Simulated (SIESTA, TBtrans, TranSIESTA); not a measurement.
# Green-function transport: two Ca(111) faces with their outer planes 3.2 Å apart, part 3 of 4

Aim: the current through two Ca(111) faces with their outer planes 3.2 Å apart as the bias grows, with the potential solved under bias. The current runs along the third cell vector; the first and last atoms are layers of the leads.

SIESTA 5.4.2, TranSIESTA 5.4.2 and TBtrans 5.4.2; PBE, numerical atomic orbitals (DZP), PseudoDojo norm-conserving files converted to PSML; Green functions with half-infinite leads (the session's first sound run).

So far, transmission at the Fermi level: step 4 (transmission at zero bias) 1.20. Also open channels of the lead: step 4 1.20.

## Step 6: Transmission and current under bias, bias 0.2 V

This step: PBE, numerical atomic orbitals (DZP), PseudoDojo norm-conserving files converted to PSML; open system by non-equilibrium Green functions (TBtrans 5.4.2).

The transmission is formed anew from the Hamiltonian under bias, and the current is its integral weighted by the difference of the leads' Fermi functions.

The input, TBT.fdf:

```
TS.Voltage 0.2 eV
%block TBT.k
  14 0 0 0.0
  0 14 0 0.0
  0 0 1 0.0
%endblock TBT.k
%block TBT.Contour.line
  from -1.02 eV to 1.02 eV
  delta 0.04 eV
  method mid-rule
%endblock TBT.Contour.line
TBT.T.Bulk true
TBT.DOS.Gf true
TBT.T.Eig 0
TBT.Elecs.Eta 0.0001 eV
%include DEV.fdf
```

Launch:

```bash
$ OMP_NUM_THREADS=1 mpirun -n 4 tbtrans TBT.fdf > main.tbt0.2.out
```

The log of the run:

```text
[set-up: chosen lines alone; mixer, timer, moment and ruler lines and repeats of a warning are left out throughout]
                           *  WELCOME TO TBtrans  *
reinit: Reading from file TBT.fdf
reinit: System Label: DEV
tbt: Number of transport k-points = 100
tbt: Electronic temperature (reference)             =  300.0000 K
tbt: Voltage                                        =    0.2000 Volts
tbt:           >> Electrodes <<
tbt: >> Left
tbt:   Chemical shift                               =    0.100000 eV
tbt:   Electronic temperature                       =  300.000000 K
tbt:   Electrode self-energy imaginary Eta          =  0.1000E-03 eV
tbt: >> Right
tbt:   Chemical shift                               =   -0.100000 eV
tbt:   Electronic temperature                       =  300.000000 K
tbt:   Electrode self-energy imaginary Eta          =  0.1000E-03 eV
ts:              >> TBtrans contour <<
 Left principal cell is perfect!
 Right principal cell is perfect!
Region (6): [A]-device
  [ 4 -- 9 ]
  [ 1 -- 3 ]
  [ 4 -- 5 ]
  [ 10 -- 12 ]
  [ 8 -- 9 ]
Region (4): [TRI] device region
tbt: [memory] sum of electrode and sparse: 845.945 kB
tbt: Estimated file size of DEV.TBT.nc: 2.166 MB
[...]
Currents (ensure entire Fermi function window):
Left -> Right, V [V] / I [A]: 0.200000     V / 0.825513E-05 A
Left -> Right, V [V] / P [W]: 0.200000     V / -.834030E-06 W
```

Elapsed: 6 s, on 4 MPI ranks of Arm Neoverse V1, shared host; peak memory 0.17 GiB.

This step gave:

```
transmission at the Fermi level : 1.069
current                         : 1.65e-5 A, both spins
```

One spin; bias 0.2 V. Transmission against energy, zero at the mean Fermi level:

energy (eV), transmission and a bar from the least value:
```
   -1.000       1.00 ###############
   -0.920       1.00 ###############
   -0.880       0.93 ###########
   -0.800       0.98 ##############
   -0.720       1.04 ##################
   -0.640       0.98 ##############
   -0.600       0.97 ##############
   -0.520       1.01 ################
   -0.480       1.03 #################
   -0.440       1.02 #################
   -0.360       0.92 ###########
   -0.320       0.98 ##############
   -0.240       1.01 ################
   -0.160       1.07 ###################
   -0.120       1.07 ####################
   -0.080       1.10 #####################
   -0.040       1.07 ###################
    0.000       1.07 ###################
    0.040       1.06 ###################
    0.120       1.03 #################
    0.160       1.02 #################
    0.240       0.97 #############
    0.320       0.99 ##############
    0.360       0.96 #############
    0.440       0.79 ###
    0.520       0.74 
    0.600       0.86 #######
    0.640       0.89 #########
    0.720       1.11 ######################
    0.800       1.10 #####################
    0.880       1.19 ##########################
    0.920       1.24 #############################
    1.000       1.25 ##############################
```

The current is 16.5 μA for both spins, so I/V is 1.07 G0. TBtrans prints one spin, half of that. By hand: Landauer's sum over the window from -0.1 to 0.1 eV: T at five even points is 1.09, 1.08, 1.07, 1.06, 1.04, Simpson's rule gives a mean of 1.07, and I ≈ 77.48 µS × 1.07 × 0.2 V = 16.5 μA, with sharp Fermi edges.

## Step 7: The open system under bias, bias 0.4 V

This step: PBE, numerical atomic orbitals (DZP), PseudoDojo norm-conserving files converted to PSML; open system by non-equilibrium Green functions (TranSIESTA 5.4.2).

The bias moves on to 0.4 V from the last converged density.

The input, DEV.fdf:

```
SystemLabel DEV
NumberOfAtoms 12
NumberOfSpecies 1
%block ChemicalSpeciesLabel
  1 20 Ca
%endblock ChemicalSpeciesLabel
LatticeConstant 1.0 Ang
%block LatticeVectors
  3.903229 0.000000 0.000000
  1.951615 3.380296 0.000000
  0.000000 0.000000 38.256708
%endblock LatticeVectors
AtomicCoordinatesFormat Ang
%block AtomicCoordinatesAndAtomicSpecies
  0.000000 0.000000 1.593487 1
  1.951615 1.126765 4.780460 1
  3.903229 2.253531 7.967434 1
  0.000000 0.000000 11.154407 1
  1.951615 1.126765 14.341381 1
  3.903229 2.253531 17.528354 1
  0.000000 0.000000 20.728354 1
  1.951615 1.126765 23.915328 1
  3.903229 2.253531 27.102301 1
  0.000000 0.000000 30.289275 1
  1.951615 1.126765 33.476248 1
  3.903229 2.253531 36.663222 1
%endblock AtomicCoordinatesAndAtomicSpecies
XC.Functional GGA
XC.Authors PBE
PAO.BasisSize DZP
PAO.EnergyShift 0.01 Ry
PAO.SplitNorm 0.15
Mesh.Cutoff 300 Ry
ElectronicTemperature 300 K
Spin non-polarized
MaxSCFIterations 120
SCF.MustConverge true
SCF.DM.Tolerance 0.002
SCF.H.Tolerance 0.03 eV
TS.SCF.DM.Tolerance 0.0001
TS.SCF.H.Tolerance 3.675e-04 Ry
SCF.Mixer.Method Pulay
SCF.Mixer.Weight 0.05
SCF.Mixer.History 4
WriteMullikenPop 1
%block kgrid.MonkhorstPack
  8 0 0 0.0
  0 8 0 0.0
  0 0 2 0.0
%endblock kgrid.MonkhorstPack
%block TS.Elecs
  Left
  Right
%endblock TS.Elecs
%block TS.Elec.Left
  HS ELEC.TSHS
  DM-init bulk
  chemical-potential Left
  semi-inf-direction -A3
  electrode-position 1
  bulk true
  Eta 0.0001 eV
  Out-of-core true
  tbt.Out-of-core false
%endblock TS.Elec.Left
%block TS.Elec.Right
  HS ELEC.TSHS
  DM-init bulk
  chemical-potential Right
  semi-inf-direction +A3
  electrode-position end -1
  bulk true
  Eta 0.0001 eV
  Out-of-core true
  tbt.Out-of-core false
%endblock TS.Elec.Right
%block TS.ChemPots
  Left
  Right
%endblock TS.ChemPots
%block TS.ChemPot.Left
  mu V/2
  contour.eq
    begin
      C-Left
      T-Left
    end
%endblock TS.ChemPot.Left
%block TS.Contour.C-Left
  part circle
  from -70.0 eV + V/2 to -10 kT + V/2
  points 40
  method g-legendre
%endblock TS.Contour.C-Left
%block TS.Contour.T-Left
  part tail
  from prev to inf
  points 10
  method g-fermi
%endblock TS.Contour.T-Left
%block TS.ChemPot.Right
  mu -V/2
  contour.eq
    begin
      C-Right
      T-Right
    end
%endblock TS.ChemPot.Right
%block TS.Contour.C-Right
  part circle
  from -70.0 eV - V/2 to -10 kT - V/2
  points 40
  method g-legendre
%endblock TS.Contour.C-Right
%block TS.Contour.T-Right
  part tail
  from prev to inf
  points 10
  method g-fermi
%endblock TS.Contour.T-Right
TS.Elecs.Neglect.Principal true
TS.Contours.Eq.Pole 2.5 eV
%block TS.Contours.nEq
  neq
%endblock TS.Contours.nEq
%block TS.Contour.nEq.neq
  part line
  from -|V|/2 - 5 kT to |V|/2 + 5 kT
  delta 0.02 eV
  method mid-rule
%endblock TS.Contour.nEq.neq
Diag.ParallelOverK true
SaveElectrostaticPotential true
DM.UseSaveDM true
SolutionMethod transiesta
TS.Voltage 0.4 eV
TS.SCF.dQ.Converge false
TS.Contours.nEq.Eta 0.005 eV
```

Launch:

```bash
$ OMP_NUM_THREADS=1 mpirun -n 4 siesta DEV.fdf > main.scf0.4.out
```

The log of the run:

```text
[...]
initatomlists: Number of atoms, orbitals, and projectors:     12   108   216
siesta: k-grid: Number of k-points = 77
ts: Voltage                                         =    0.4000 Volts
Attempting to read DM, EDM from TSDE file... Succeeded...
InitMesh: MESH = 36 x 36 x 400 = 518400
[...]
iscf     Eharris(eV)        E_KS(eV)     FreeEng(eV)     dDmax    Ef(eV) dHmax(eV)
[...]
ts-scf:   15   -15284.385866   -15284.387693   -15284.387693  0.000711 -3.455069  0.007342
ts-q:    59.780    29.777     0.242    29.777     0.203  0.205E-02
[...]
ts-scf:   17   -15284.390293   -15284.386527   -15284.386527  0.000285 -3.455069  0.010542
ts-q:    59.780    29.777     0.243    29.777     0.203  0.225E-02
ts-scf:   18   -15284.382571   -15284.384624   -15284.384624  0.000073 -3.455069  0.003012
[...]
SCF Convergence by DM+H criterion
max |DM_out - DM_in|         :     0.0000734053
max |H_out - H_in|      (eV) :     0.0030124539
     Q(TS) - Q(dev)          :     0.0022487092
SCF cycle converged after 18 iterations
Total charge                  [Q]  :    120.00225
Excess charge                [dQ]  :  2.24871E-03
siesta:         Total =  -12625.153012
siesta:         Fermi =      -3.455069
Job completed
```

Run time: 25 s. Hardware: 4 MPI ranks; peak memory 0.79 GiB.

Electrostatic, planar mean. Potential energy less that at 0 V, bias 0.4 V against z:

z (Å), potential energy less that at 0 V, bias 0.4 V (eV) and a bar from the least value:
```
        0      0.200 ###########################
        1      0.206 ############################
        2      0.212 ############################
        3      0.218 ############################
        4      0.224 #############################
        5      0.231 #############################
        6      0.237 ##############################
        7      0.243 ##############################
        8      0.245 ##############################
        9      0.213 ############################
       10      0.107 ######################
       11     -0.004 ###############
       12     -0.024 #############
       13      0.006 ###############
       14     -0.002 ###############
       15     -0.011 ##############
       16      0.007 ###############
       17     -0.006 ###############
       18     -0.023 ##############
       19     -0.005 ###############
       20     -0.010 ##############
       21     -0.031 #############
       22     -0.016 ##############
       23     -0.012 ##############
       24     -0.033 #############
       25     -0.023 ##############
       26     -0.010 ##############
       27     -0.051 ############
       28     -0.125 #######
       29     -0.193 ###
       30     -0.237 
       31     -0.244 
       32     -0.238 
       33     -0.232 #
       34     -0.226 #
       35     -0.221 #
       36     -0.215 ##
       37     -0.209 ##
       38     -0.203 ###
```

The open region is not held to a fixed charge; it ends 0.0022 electron over neutrality, which is small. Over a third of the bias falls in the electrode layers or within 2 Å of them; a longer scattering region was not tried.

## Step 8: Transmission and current under bias, bias 0.4 V

This step: PBE, numerical atomic orbitals (DZP), PseudoDojo norm-conserving files converted to PSML; open system by non-equilibrium Green functions (TBtrans 5.4.2).

Edit TBT.fdf of step 6 so:

```diff
@@ -1,2 +1,2 @@
-TS.Voltage 0.2 eV
+TS.Voltage 0.4 eV
 %block TBT.k
```

Launch:

```bash
$ OMP_NUM_THREADS=1 mpirun -n 4 tbtrans TBT.fdf > main.tbt0.4.out
```

The log of the run:

```text
[set-up: chosen lines alone; mixer, timer, moment and ruler lines and repeats of a warning are left out throughout]
                           *  WELCOME TO TBtrans  *
reinit: Reading from file TBT.fdf
reinit: System Label: DEV
tbt: Number of transport k-points = 100
tbt: Electronic temperature (reference)             =  300.0000 K
tbt: Voltage                                        =    0.4000 Volts
tbt:           >> Electrodes <<
tbt: >> Left
tbt:   Chemical shift                               =    0.200000 eV
[...]
tbt:   Chemical shift                               =   -0.200000 eV
tbt:   Electronic temperature                       =  300.000000 K
tbt:   Electrode self-energy imaginary Eta          =  0.1000E-03 eV
ts:              >> TBtrans contour <<
 Left principal cell is perfect!
 Right principal cell is perfect!
Region (6): [A]-device
  [ 4 -- 9 ]
  [ 1 -- 3 ]
  [ 4 -- 5 ]
  [ 10 -- 12 ]
  [ 8 -- 9 ]
Region (4): [TRI] device region
tbt: [memory] sum of electrode and sparse: 845.945 kB
tbt: Estimated file size of DEV.TBT.nc: 2.166 MB
[...]
Currents (ensure entire Fermi function window):
Left -> Right, V [V] / I [A]: 0.400000     V / 0.141391E-04 A
Left -> Right, V [V] / P [W]: 0.400000     V / -.290080E-05 W
```

Run time: 6.1 s. Hardware: 4 MPI ranks; peak memory 0.18 GiB.

One spin; bias 0.4 V. Transmission against energy, zero at the mean Fermi level:

```tsv
energy (eV)	transmission
-1.000	0.913
-0.920	0.967
-0.840	0.995
-0.800	0.958
-0.720	0.912
-0.640	0.977
-0.600	0.906
-0.560	1.00
-0.520	0.961
-0.440	0.950
-0.320	0.905
-0.240	0.940
-0.160	0.990
-0.080	0.979
-0.040	0.925
0.000	0.893
0.040	0.888
0.160	0.882
0.240	0.904
0.320	0.741
0.440	0.738
0.520	0.805
0.600	0.791
0.720	0.828
0.800	0.963
0.920	1.08
1.000	1.09
```

The current is 28.3 μA for both spins, so I/V is 0.912 G0. TBtrans prints one spin, half of that. By hand: Landauer's sum over the window from -0.2 to 0.2 eV: T at five even points is 0.964, 0.958, 0.893, 0.862, 0.865, Simpson's rule gives a mean of 0.908, and I ≈ 77.48 µS × 0.908 × 0.4 V = 28.1 μA, with sharp Fermi edges.

## Step 9: Self-consistent junction under bias, bias 0.6 V

This step: PBE, numerical atomic orbitals (DZP), PseudoDojo norm-conserving files converted to PSML; open system by non-equilibrium Green functions (TranSIESTA 5.4.2).

The bias moves on to 0.6 V from the last converged density.

Edit DEV.fdf of step 7 so:

```diff
@@ -135,3 +135,3 @@
 SolutionMethod transiesta
-TS.Voltage 0.4 eV
+TS.Voltage 0.6 eV
 TS.SCF.dQ.Converge false
```

Launch:

```bash
$ OMP_NUM_THREADS=1 mpirun -n 4 siesta DEV.fdf > main.scf0.6.out
```

The log of the run:

```text
[...]
initatomlists: Number of atoms, orbitals, and projectors:     12   108   216
siesta: k-grid: Number of k-points = 77
ts: Voltage                                         =    0.6000 Volts
Attempting to read DM, EDM from TSDE file... Succeeded...
InitMesh: MESH = 36 x 36 x 400 = 518400
[...]
iscf     Eharris(eV)        E_KS(eV)     FreeEng(eV)     dDmax    Ef(eV) dHmax(eV)
[...]
ts-scf:   16   -15284.305935   -15284.306604   -15284.306604  0.000165 -3.455069  0.005149
ts-q:    59.796    29.777     0.241    29.777     0.188  0.173E-02
[...]
ts-scf:   18   -15284.304999   -15284.304554   -15284.304554  0.000211 -3.455069  0.002412
ts-q:    59.797    29.777     0.240    29.777     0.188  0.202E-02
ts-scf:   19   -15284.305166   -15284.304854   -15284.304854  0.000054 -3.455069  0.002294
[...]
SCF Convergence by DM+H criterion
max |DM_out - DM_in|         :     0.0000537600
max |H_out - H_in|      (eV) :     0.0022937753
     Q(TS) - Q(dev)          :     0.0020248532
SCF cycle converged after 19 iterations
Total charge                  [Q]  :    120.00202
Excess charge                [dQ]  :  2.02485E-03
siesta:         Total =  -12625.073242
siesta:         Fermi =      -3.455069
Job completed
```

It took 28 s on 4 MPI ranks; peak memory 0.79 GiB.

Electrostatic, planar mean. Potential energy less that at 0 V, bias 0.6 V against z:

```tsv
z (Å)	potential energy less that at 0 V, bias 0.6 V (eV)
0	0.300
1	0.309
2	0.317
3	0.325
4	0.334
5	0.342
6	0.350
7	0.359
8	0.359
9	0.306
10	0.152
11	-0.0133
12	-0.0678
13	-0.0390
14	-0.0359
15	-0.0426
16	-0.0182
17	-0.0150
18	-0.0337
19	-0.0235
20	-0.0255
21	-0.0547
22	-0.0507
23	-0.0416
24	-0.0661
25	-0.0634
26	-0.0440
27	-0.0935
28	-0.203
29	-0.301
30	-0.356
31	-0.364
32	-0.356
33	-0.347
34	-0.338
35	-0.330
36	-0.321
37	-0.312
38	-0.304
```

The open region is not held to a fixed charge; it ends 0.0020 electron over neutrality, which is small. Over a third of the bias falls in the electrode layers or within 2 Å of them; a longer scattering region was not tried.

## Step 10: Transmission and current under bias, bias 0.6 V

This step: PBE, numerical atomic orbitals (DZP), PseudoDojo norm-conserving files converted to PSML; open system by non-equilibrium Green functions (TBtrans 5.4.2).

Edit TBT.fdf of step 8 so:

```diff
@@ -1,2 +1,2 @@
-TS.Voltage 0.4 eV
+TS.Voltage 0.6 eV
 %block TBT.k
```

Launch:

```bash
$ OMP_NUM_THREADS=1 mpirun -n 4 tbtrans TBT.fdf > main.tbt0.6.out
```

The log of the run:

```text
[set-up: chosen lines alone; mixer, timer, moment and ruler lines and repeats of a warning are left out throughout]
                           *  WELCOME TO TBtrans  *
reinit: Reading from file TBT.fdf
reinit: System Label: DEV
tbt: Number of transport k-points = 100
tbt: Electronic temperature (reference)             =  300.0000 K
tbt: Voltage                                        =    0.6000 Volts
tbt:           >> Electrodes <<
tbt: >> Left
tbt:   Chemical shift                               =    0.300000 eV
[...]
tbt:   Chemical shift                               =   -0.300000 eV
tbt:   Electronic temperature                       =  300.000000 K
tbt:   Electrode self-energy imaginary Eta          =  0.1000E-03 eV
ts:              >> TBtrans contour <<
 Left principal cell is perfect!
 Right principal cell is perfect!
Region (6): [A]-device
  [ 4 -- 9 ]
  [ 1 -- 3 ]
  [ 4 -- 5 ]
  [ 10 -- 12 ]
  [ 8 -- 9 ]
Region (4): [TRI] device region
tbt: [memory] sum of electrode and sparse: 845.945 kB
tbt: Estimated file size of DEV.TBT.nc: 2.166 MB
[...]
Currents (ensure entire Fermi function window):
Left -> Right, V [V] / I [A]: 0.600000     V / 0.186449E-04 A
Left -> Right, V [V] / P [W]: 0.600000     V / -.591452E-05 W
```

Wall time 6.1 s (4 MPI ranks); peak memory 0.19 GiB.

One spin; bias 0.6 V. Transmission against energy, zero at the mean Fermi level:

```tsv
energy (eV)	transmission
-1.000	0.888
-0.960	0.921
-0.920	0.922
-0.880	0.875
-0.840	0.915
-0.800	0.916
-0.720	0.936
-0.680	0.937
-0.640	0.943
-0.560	0.896
-0.520	0.933
-0.440	0.914
-0.400	0.894
-0.360	0.922
-0.320	0.931
-0.280	0.925
-0.240	0.901
-0.200	0.898
-0.120	0.866
-0.080	0.843
-0.040	0.800
0.000	0.777
0.040	0.779
0.080	0.769
0.120	0.776
0.200	0.747
0.240	0.617
0.280	0.657
0.360	0.755
0.400	0.783
0.440	0.840
0.520	0.861
0.560	0.853
0.640	0.836
0.680	0.819
0.720	0.799
0.800	0.866
0.840	0.767
0.880	0.875
0.960	0.962
1.000	0.973
```

The current is 37.3 μA for both spins, so I/V is 0.802 G0. TBtrans prints one spin, half of that. By hand: Landauer's sum over the window from -0.3 to 0.3 eV: T at five even points is 0.928, 0.874, 0.777, 0.772, 0.678, Simpson's rule gives a mean of 0.812, and I ≈ 77.48 µS × 0.812 × 0.6 V = 37.7 μA, with sharp Fermi edges.

## Step 11: Self-consistent junction under bias, bias 0.8 V

This step: PBE, numerical atomic orbitals (DZP), PseudoDojo norm-conserving files converted to PSML; open system by non-equilibrium Green functions (TranSIESTA 5.4.2).

The bias moves on to 0.8 V from the last converged density.

Edit DEV.fdf of step 9 so:

```diff
@@ -135,3 +135,3 @@
 SolutionMethod transiesta
-TS.Voltage 0.6 eV
+TS.Voltage 0.8 eV
 TS.SCF.dQ.Converge false
```

Launch:

```bash
$ OMP_NUM_THREADS=1 mpirun -n 4 siesta DEV.fdf > main.scf0.8.out
```

The log of the run:

```text
[...]
initatomlists: Number of atoms, orbitals, and projectors:     12   108   216
siesta: k-grid: Number of k-points = 77
ts: Voltage                                         =    0.8000 Volts
Attempting to read DM, EDM from TSDE file... Succeeded...
InitMesh: MESH = 36 x 36 x 400 = 518400
[...]
iscf     Eharris(eV)        E_KS(eV)     FreeEng(eV)     dDmax    Ef(eV) dHmax(eV)
[...]
ts-scf:   13   -15284.166205   -15284.166236   -15284.166236  0.000276 -3.455069  0.013455
ts-q:    59.814    29.777     0.241    29.777     0.170  0.170E-02
[...]
ts-scf:   15   -15284.164665   -15284.164807   -15284.164807  0.000533 -3.455069  0.005193
ts-q:    59.814    29.777     0.240    29.777     0.171  0.171E-02
ts-scf:   16   -15284.163522   -15284.164166   -15284.164166  0.000079 -3.455069  0.003686
[...]
SCF Convergence by DM+H criterion
max |DM_out - DM_in|         :     0.0000789672
max |H_out - H_in|      (eV) :     0.0036857576
     Q(TS) - Q(dev)          :     0.0017115761
SCF cycle converged after 16 iterations
Total charge                  [Q]  :    120.00171
Excess charge                [dQ]  :  1.71158E-03
siesta:         Total =  -12624.932554
siesta:         Fermi =      -3.455069
Job completed
```

Run time: 26 s. Hardware: 4 MPI ranks; peak memory 0.79 GiB.

Electrostatic, planar mean. Table of potential energy less that at 0 V, bias 0.8 V by z:

```tsv
z (Å)	potential energy less that at 0 V, bias 0.8 V (eV)
0	0.400
2	0.423
4	0.445
6	0.467
8	0.475
10	0.198
12	-0.0983
14	-0.0833
16	-0.0668
18	-0.0710
20	-0.0576
22	-0.0806
24	-0.0976
26	-0.0780
28	-0.280
30	-0.481
32	-0.477
34	-0.453
36	-0.429
38	-0.405
```

The open region is not held to a fixed charge; it ends 0.0017 electron over neutrality, which is small. Over a third of the bias falls in the electrode layers or within 2 Å of them; a longer scattering region was not tried.

(Continued in part 4 of 4.)

[Logs are printed without paths, hosts, clocks, repeated set-up lines and the standing remarks that a program may print on its own settings, such as how far it seeks lower states.]

[Hosts, paths, dates, database ids (printed as entryN), source tags and the programs' standing remarks are cut or masked in the printed files.]

[The hand estimate by Mott's formula is printed only where it lies within 25 % of the full integral.]
